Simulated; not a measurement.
# AgI (model cell, started as NiAs type): phonon inputs changed

Aim: a phonon run on AgI (model cell, started as NiAs type) at the usual settings, then tests of other inputs against it.

Main program and level: unnamed code; DFT PBEsol, scalar-relativistic, plane waves, PAW; PAW set soft_1.

The structure was built from a prototype and need not be the compound's stable phase.

## (1) Starting point

Symmetry: P6_3/mmc, No. 194, hexagonal system. The conventional cell has a = 4.419 Å, b = 4.419 Å, c = 6.411 Å, α = 90.00°, β = 90.00°, γ = 120.00°. Nearest to Ag lie 6 I at 3.01 Å and 2 Ag at 3.21 Å. I has 6 Ag at 3.01 Å nearest. Farther neighbours and most contacts between anions are not listed.

Structure file:

```cif
data_structure
_symmetry_space_group_name_H-M 'P 1'
_symmetry_Int_Tables_number 1
_cell_length_a 4.4191
_cell_length_b 4.4191
_cell_length_c 6.4111
_cell_angle_alpha 90.000
_cell_angle_beta 90.000
_cell_angle_gamma 120.000
_cell_volume 108.42
loop_
_atom_site_label
_atom_site_type_symbol
_atom_site_fract_x
_atom_site_fract_y
_atom_site_fract_z
_atom_site_occupancy
Ag1 Ag 0.00000 0.00000 0.00000 1
Ag2 Ag 0.00000 0.00000 0.50000 1
I3 I 0.33333 0.66667 0.25000 1
I4 I 0.66667 0.33333 0.75000 1
```

## (2) Linear response at the zone centre

The cell comes from relaxations at this level that are not shown. The zone centre comes first: it holds the modes that light can see, as far as symmetry allows. The response to a homogeneous field gives the Born charges and the dielectric tensor, and its change with displacement the Raman tensors.

Contents of input.yaml:

```yaml
crystal:
  lattice:
    - [4.4190665194, -2.7759e-06, 0.0]
    - [-2.2095308556, 3.8270252548, 0.0]
    - [0.0, 0.0, 6.4111453525]
  atoms:
    - { symbol: Ag, position: [0.0, 0.0, 0.0] }
    - { symbol: Ag, position: [0.0, 0.0, 0.5] }
    - { symbol: I, position: [0.3333333333, 0.6666666667, 0.25] }
    - { symbol: I, position: [0.6666666667, 0.3333333333, 0.75] }
kpoints:
  mp_grid: { grid: [6, 6, 4] }
hamiltonian:
  xc: pbesol
  pseudopotentials: { kind: paw, paw: { folder: soft_1 }, xc_functional: pbe }
scf:
  occupations: { method: fixed }
output:
  eigenvalues: true
phonons:
  method: dfpt
  dielectric: true
  rigid_motions: translations
  raman: true
```

Launch:

```bash
$ dft run input.yaml --threads 4 --pin off --max-ram 10240MiB --backend cpu --events-out ev --progress --plain --runs-dir out
```

Numbers of over 12 decimals in the logs are rounded to 6 here.

The program printed:

```text
Engine: dft, aarch64-unknown-linux-gnu
Pseudopotentials: kind: paw
Pseudopotential: Ag, paw, valence charge 19, recommended cutoff 420 eV (normal), soft_1/Ag.paw
Pseudopotential: I, paw, valence charge 17, recommended cutoff 420 eV (normal), soft_1/I.paw
Functional definition: PBEsol
  exchange = pbesol_x
  correlation = pbesol_c
Crystal: 4 atoms, lattice volume = 108.424 Å³
Basis set: ecut = 420 eV, 2151 PW (Γ), exchange–correlation on 60×60×96 points (8 copies of the dense FFT grid, shifted against one another)
Bands: 44, of which v1, the nominal top of the filled ones, is band 36 counted from 1 (35 counted from 0)
Symmetry: 24 space group operations
k-points: 47 of 144 (irreducible under 2 space group operations, time reversal used)
Non-local potential: Ag, projectors of the file, l = 0: 3, l = 1: 2, l = 2: 2, l = 3: 1
Non-local potential: I, projectors of the file, l = 0: 2, l = 1: 2, l = 2: 2, l = 3: 1
PAW form: soft (Blöchl's): semilocal exchange-correlation on the pseudo side does not see the compensation charge
PAW frozen core: Ag, regenerated for the run's functional, and the local potential with it (the file was generated under x = pbe(κ = 0.804, μ = 0.219515), c = pbe(β = 0.066725))
PAW frozen core: I, regenerated for the run's functional, and the local potential with it (the file was generated under x = pbe(κ = 0.804, μ = 0.219515), c = pbe(β = 0.066725))
PAW one-centre angular grid: Ag, 590 points (default); XC on 64 Gauss nodes
PAW one-centre angular grid: I, 590 points (default); XC on 64 Gauss nodes
Initial density: superposition of atomic densities (chi_scale 0.1, normalization cell, long waves kept (reshape's long-wave potential 0.00 eV rms))
Initial wavefunctions: pseudopotential atomic-orbital guess
Functional: x = pbesol(κ = 0.804, μ = 0.123457), c = pbesol(β = 0.046)
SCF iter   1: F=—  HF=-29911.440522 eV  |F-HF|=—  |Δ(HF+E_count)|=         —  Δρ=5.05e-2  dr2=4.57e0  ethr=3.10e-3  ⟨swp⟩=4.9  Hψ=6498  notcnv=0  defer=272
preconditioner: auto → Resta (q_TF=auto, 2.548 Å⁻¹)  ε∞=5.2  [insulator: Δε(μ)=0.190 eV  Ē_g=10.455 eV  n_scr=22 (ndim 8)  ℏωp=21.4 eV  f_vac=0.053  ε∞_Penn≈5.2]
SCF iter   2: F=—  HF=-29910.055913 eV  |F-HF|=—  |Δ(HF+E_count)|=    1.38e0  Δρ=1.51e-2  dr2=4.84e-1  ethr=3.10e-3  ⟨swp⟩=3.8  Hψ=4244  notcnv=0  defer=280
SCF iter   3: F=—  HF=-29909.925261 eV  |F-HF|=—  |Δ(HF+E_count)|=   1.31e-1  Δρ=5.13e-3  dr2=5.05e-2  ethr=6.72e-4  ⟨swp⟩=2.7  Hψ=2780  notcnv=0  defer=282
SCF iter   4: F=—  HF=-29909.925460 eV  |F-HF|=—  |Δ(HF+E_count)|=   1.99e-4  Δρ=1.40e-3  dr2=2.77e-3  ethr=7.01e-5  ⟨swp⟩=3.0  Hψ=3039  notcnv=0  defer=282
SCF iter   5: F=—  HF=-29909.926260 eV  |F-HF|=—  |Δ(HF+E_count)|=   8.00e-4  Δρ=3.92e-4  dr2=3.34e-4  ethr=3.85e-6  ⟨swp⟩=2.0  Hψ=2937  notcnv=0  defer=282
SCF iter   6: F=—  HF=-29909.926288 eV  |F-HF|=—  |Δ(HF+E_count)|=   2.79e-5  Δρ=1.55e-4  dr2=6.06e-5  ethr=4.63e-7  ⟨swp⟩=2.0  Hψ=2807  notcnv=0  defer=282
SCF iter   7: F=—  HF=-29909.926340 eV  |F-HF|=—  |Δ(HF+E_count)|=   5.20e-5  Δρ=3.26e-5  dr2=1.33e-6  ethr=8.41e-8  ⟨swp⟩=2.0  Hψ=2797  notcnv=0  defer=279
SCF iter   8: F=—  HF=-29909.926347 eV  |F-HF|=—  |Δ(HF+E_count)|=   6.90e-6  Δρ=6.38e-6  dr2=6.35e-8  ethr=1.85e-9  ⟨swp⟩=2.0  Hψ=2954  notcnv=0  defer=278
SCF iter   9: F=—  HF=-29909.926347 eV  |F-HF|=—  |Δ(HF+E_count)|=   3.63e-8  Δρ=1.52e-6  dr2=3.39e-9  ethr=8.83e-11  ⟨swp⟩=2.0  Hψ=2813  notcnv=0  defer=278
SCF iter  10: F=—  HF=-29909.926347 eV  |F-HF|=—  |Δ(HF+E_count)|=   3.15e-9  Δρ=3.27e-7  dr2=1.28e-10  ethr=4.71e-12  ⟨swp⟩=2.0  Hψ=2813  notcnv=0  defer=278
SCF iter  11: F=-29909.926347 eV  HF=-29909.926347 eV  |F-HF|=0.00e0  |Δ(HF+E_count)|=  4.37e-11  Δρ=1.48e-7  dr2=2.11e-11  ethr=1.00e-12  ⟨swp⟩=17.0  Hψ=14199  notcnv=0
SCF 1 converged in 11 iterations: F = -29909.926347 eV  dr2 = 2.11e-11
  greatest PAW one-centre occupation: 1.001 electrons in one spin orbital (limit 2), on the Ag atom at site 1 (counted from 0), in its partial waves of l = 0
DFPT response loops at Γ: preconditioner auto → Resta (q_TF=auto, 2.548 Å⁻¹)  ε∞=9.5 (no band partly filled); β = 1.00, the filter's whole step (`scf.mixing.beta` (0.50) is not read by the response loops at its default; to damp them type it under 1.00, their step now; it binds the ground state too); Broyden in place of MSR1
── the response to a field inside a basis, on 8×8×6 k-points: an SCF that follows is theirs, and a resumed run solves both again ──
Bands: 37, of which v1, the nominal top of the filled ones, is band 36 counted from 1 (35 counted from 0)
k-points: 60
Initial density: handed on by an earlier stage of this run
Initial wavefunctions: pseudopotential atomic-orbital guess (no wavefunctions were taken with the density)
Eigensolver: Dense (60 Hₖ)
SCF iter   1: F=—  HF=-29909.819638 eV  |F-HF|=—  |Δ(HF+E_count)|=         —  Δρ=3.67e-4  dr2=5.44e-5  ethr=1.00e-1
preconditioner: auto → Resta (q_TF=auto, 2.548 Å⁻¹)  ε∞=11.3  [insulator: Δε(μ)=0.772 eV  Ē_g=6.659 eV  n_scr=22 (ndim 8)  ℏωp=21.4 eV  f_vac=0.061  ε∞_Penn≈11.3]
SCF iter   2: F=—  HF=-29909.819648 eV  |F-HF|=—  |Δ(HF+E_count)|=   9.94e-6  Δρ=1.64e-4  dr2=9.97e-6  ethr=7.56e-8
SCF iter   3: F=—  HF=-29909.819656 eV  |F-HF|=—  |Δ(HF+E_count)|=   8.33e-6  Δρ=6.39e-5  dr2=2.61e-6  ethr=1.38e-8
SCF iter   4: F=—  HF=-29909.819657 eV  |F-HF|=—  |Δ(HF+E_count)|=   9.97e-7  Δρ=1.01e-5  dr2=1.85e-7  ethr=3.63e-9
SCF iter   5: F=—  HF=-29909.819657 eV  |F-HF|=—  |Δ(HF+E_count)|=   6.46e-8  Δρ=3.37e-6  dr2=2.35e-8  ethr=2.56e-10
SCF iter   6: F=—  HF=-29909.819657 eV  |F-HF|=—  |Δ(HF+E_count)|=   1.43e-8  Δρ=1.28e-6  dr2=3.47e-9  ethr=3.27e-11
SCF iter   7: F=—  HF=-29909.819657 eV  |F-HF|=—  |Δ(HF+E_count)|=   2.93e-9  Δρ=3.10e-7  dr2=1.21e-10  ethr=4.83e-12
SCF iter   8: F=-29909.819657 eV  HF=-29909.819657 eV  |F-HF|=7.28e-12  |Δ(HF+E_count)|=  1.27e-10  Δρ=6.10e-8  dr2=3.92e-12  ethr=1.00e-12
SCF 1 converged in 8 iterations: F = -29909.819657 eV  dr2 = 3.92e-12
DFPT response loops at Γ: preconditioner auto → Resta (q_TF=auto, 2.548 Å⁻¹)  ε∞=8.8 (no band partly filled); β = 1.00, the filter's whole step (`scf.mixing.beta` (0.50) is not read by the response loops at its default; to damp them type it under 1.00, their step now; it binds the ground state too); Broyden in place of MSR1
DFPT response loops at Γ: mixed as the last ones told, above
WARN: field response: ε∞ stands inside a basis, on 8×8×6 points; the force constants stand on the 6×6×4 k-mesh, whose period is 9.67 times the interband length at k = (0.0000, 0.0000, 0.0000), direct gap 0.832 eV, under 14: take them and everything formed from them as unconverged, and compare with a denser kpoints.mp_grid
SCF converged after 11 iterations
Free energy (F): -29909.926347 eV
Harris-Foulkes:  -29909.926347 eV  (|F-HF|=0.00e0)
Internal energy: -29909.926347 eV  (E = F + TS)
E sigma→0 (E₀):  -29909.926347 eV
Fermi energy:    10.100089 eV
--- Per-component energies (eV) ---
  E_band       = -1336.652758
  E_kinetic    = 1256.544195
  E_local      = -9417.062349  (includes V_loc(G=0)·N_el)
  E_nonlocal   = 306.763336
  E_hartree    = 4399.339976
  E_xc         = -528.579326
  E_vxc        = -620.973749  (∫ρ·V_xc dr)
  E_paw        = -17185.822763  (= ΣΔE_a)
  E_vpaw       = -1660.599599  (= ΣTr[D̂ρ^β])
  E_aug_tail   = -0.004261  (compensation charges beyond the density's cutoff)
  E_ewald      = -8742.574907
  E_core_change = 1.469752  (= ΣΔE_core)
  E_smearing   = -0.000000  (= −TS)
  E_closure    = 0.000000  (closes the sum)
  Σ components = -29909.926347   (vs F -29909.926347, Δ=0.00e0)
--- Band table (eV; the first three rows and the last of 47) ---
  k-point 0: bands = [... 32 lower, 8.3613, 9.1105, 9.9299, 9.9299, 10.7622, 12.6388, 15.3303, 15.3303, ... 4 higher]
  k-point 1: bands = [... 32 lower, 8.7419, 8.7419, 9.7845, 9.7845, 11.7351, 12.8406, 15.3875, 15.3875, ... 4 higher]
  k-point 2: bands = [... 32 lower, 9.3541, 9.3541, 9.3541, 9.3541, 12.7561, 12.7561, 15.7408, 15.7408, ... 4 higher]
  k-point 46: bands = [... 32 lower, 7.4426, 8.4573, 8.7568, 9.7741, 12.5691, 13.5588, 14.7068, 15.8727, ... 4 higher]
--- Phonons (Γ-DFPT): 4 representative perturbations + reference, on 47 of 144 k-points (Σ response iterations 12) ---
  k mesh reduced under 2 symmetry operations, with k and −k counted as one. Each operation leaves every solved perturbation unchanged. A smaller set is not considered because the run solves the response to a homogeneous field
  ASR residual: 1.979e-4 → 0.000e0 eV/Å²; symmetrization residual: 2.875e-4 eV/Å²
  ASR residual per site (eV/Å²): 1.98e-4 1.98e-4 7.04e-5 7.04e-5
  Γ frequencies (cm⁻¹): 0.00 0.00 0.00 27.14 50.03 50.03 64.81 64.81 64.89 69.55 69.55 109.88
  ε∞ (high-frequency dielectric tensor):
        8.339089     0.000000     0.000000
        0.000000     8.339089     0.000000
        0.000000     0.000000     8.692668
  ε⁰ (static dielectric tensor: ions relaxed, cell fixed):
       17.713457     0.000000     0.000000
        0.000000    17.713457     0.000000
        0.000000     0.000000    68.176223
  ε⁰ − ε∞ (ionic part):
        9.374369     0.000000     0.000000
        0.000000     9.374369     0.000000
        0.000000     0.000000    59.483556
  softest optical mode at Γ: 27.14 cm⁻¹; the repairs (sum rule, projections) moved no ω² at Γ by more than (3.03 cm⁻¹)²
  Born effective charges Z* (e; rows j = field, columns β = displacement):
    site 0:
         1.70667    0.00000   -0.00000
        -0.00000    1.70667    0.00000
        -0.00000   -0.00000    1.67759
    site 1:
         1.70667    0.00000    0.00000
        -0.00000    1.70667   -0.00000
         0.00000    0.00000    1.67759
    site 2:
        -1.70667   -0.00000   -0.00000
         0.00000   -1.70667   -0.00000
         0.00000    0.00000   -1.67759
    site 3:
        -1.70667   -0.00000   -0.00000
         0.00000   -1.70667   -0.00000
         0.00000    0.00000   -1.67759
  Z* charge neutrality: 1.300e-1 e pre-enforcement
  solved inside a basis spanned on kpoints, on 8×8×6 k-points transformed towards the longest dipole: ε∞ is read to err by 6.6e-2, Z* by 7.0e-2 e (field_mesh: kpoints solves on kpoints); Z* is corrected for what the basis lacks
  Raman tensors (in the event stream and the table raman_tensors.tsv): an entry may err by 9.5e-1 Å², one of the second-order susceptibility by 4.2e-19 pm/V (basis, points and sum rule); their sum over the sites missed zero by 3.553e-15 Å² ahead of its enforcement
  optical modes at Γ without the LO–TO term, one row a degenerate level:
      ω (cm⁻¹)  modes    IR ((D/Å)²/amu)  static Raman (Å⁴/amu)  depolarisation
         27.14      1             2.2271                 0.0000               —
         50.03      2             0.0000                 0.0000               —
         64.81      2             0.0000                69.3118           0.750
         64.89      1             0.0000                 0.0000               —
         69.55      2             4.6100                 0.0000               —
        109.88      1             0.0000                 0.0000               —
  optical modes at Γ + LO–TO along q̂ = [1.0000, 0.0000, 0.0000]:
      ω (cm⁻¹)  modes    IR ((D/Å)²/amu)  static Raman (Å⁴/amu)  depolarisation
         27.14      1             2.2271                 0.0000               —
         50.03      2             0.0000                 0.0000               —
         64.81      2             0.0000                69.3118           0.750
         64.89      1             0.0000                 0.0000               —
         69.55      1             2.3050                 0.0000               —
        101.36      1             2.3050                 0.0000               —
        109.88      1             0.0000                 0.0000               —
  optical modes at Γ + LO–TO along q̂ = [0.0000, 1.0000, 0.0000]:
      ω (cm⁻¹)  modes    IR ((D/Å)²/amu)  static Raman (Å⁴/amu)  depolarisation
         27.14      1             2.2271                 0.0000               —
         50.03      2             0.0000                 0.0000               —
         64.81      2             0.0000                69.3118           0.750
         64.89      1             0.0000                 0.0000               —
         69.55      1             2.3050                 0.0000               —
        101.36      1             2.3050                 0.0000               —
        109.88      1             0.0000                 0.0000               —
  optical modes at Γ + LO–TO along q̂ = [0.0000, 0.0000, 1.0000]:
      ω (cm⁻¹)  modes    IR ((D/Å)²/amu)  static Raman (Å⁴/amu)  depolarisation
         50.03      2             0.0000                 0.0000               —
         64.81      2             0.0000                69.3118           0.750
         64.89      1             0.0000                 0.0000               —
         69.55      2             4.6100                 0.0000               —
         76.00      1             2.2271                 0.0000               —
        109.88      1             0.0000                 0.0000               —
```

Elapsed: 9.8 min, on 4 threads of Arm Neoverse V2, shared host; peak memory 2.3 GiB.

The column dr2 measures how far the density is from self-consistency, as an energy; F and HF (Harris–Foulkes) agree once it is small.

This step gave:

```
gap on the k-mesh                                       : 0.6621 eV
volume per atom                                         : 27.11 Å³
sum-rule residual before enforcement                    : 1.98e-4 eV/Å²
miss of the charge sum rule                             : 0.1300 e
estimated error of the dielectric tensor                : 0.06584
estimated error of the Born charges                     : 0.07020 e
point group                                             : 6/mmm
highest optical mode at the zone centre (no LO-TO term) : 109.9 cm⁻¹
lowest optical zone-centre mode                         : 27.14 cm⁻¹
mean high-frequency dielectric constant                 : 8.457
largest Born charge (third of the trace)                : 1.697 e
mean static dielectric constant                         : 34.53
top of the zone-centre spectrum with the field          : 109.9 cm⁻¹
```

Without the LO-TO term. Patterns of degenerate modes are one choice out of their space. The modes at Γ (shares of kinetic energy by element, %):

```tsv
mode	frequency (cm⁻¹)	symmetry	Ag %	I %
1	0.0	acoustic	46	54
2	0.0	acoustic	46	54
3	0.0	acoustic	46	54
4	27.1	A2u	54	46
5	50.0	E2u	100	0
6	50.0	E2u	100	0
7	64.8	E2g	0	100
8	64.8	E2g	0	100
9	64.9	B2u	100	0
10	69.5	E1u	54	46
11	69.5	E1u	54	46
12	109.9	B1g	0	100
```

Displacements in mode 4 (27.1 cm⁻¹), the largest set to 1:
```
Ag1  0.00  0.00  1.00
Ag2  0.00  0.00  1.00
I3   0.00  0.00 -0.85
I4   0.00  0.00 -0.85
```

Displacements in mode 11 (69.5 cm⁻¹), the largest set to 1:
```
Ag1  1.00  0.00  0.00
Ag2  1.00  0.00  0.00
I3  -0.85  0.00  0.00
I4  -0.85  0.00  0.00
```

Before it was imposed, the acoustic sum rule was missed by 2.0e-4 eV/Å² and the charge sum rule by 0.13 e. The charge miss is large and points to the mesh or the basis. The lowest optical mode is real, 27.1 cm⁻¹.

The log warns of the k mesh: “the force constants stand on the 6×6×4 k-mesh, whose period is 9.67 times the interband length at k = (0.0000, 0.0000, 0.0000), direct gap 0.832 eV, under 14: take them and everything formed from them as unconverged”.

[end of part 1 of 3]

[Logs are printed without paths, hosts, clocks, repeated set-up lines and the standing remarks that a program may print on its own settings, such as how far it seeks lower states.]

[Hosts, paths, dates, database ids (printed as entryN), source tags and the programs' standing remarks are cut or masked in the printed files.]
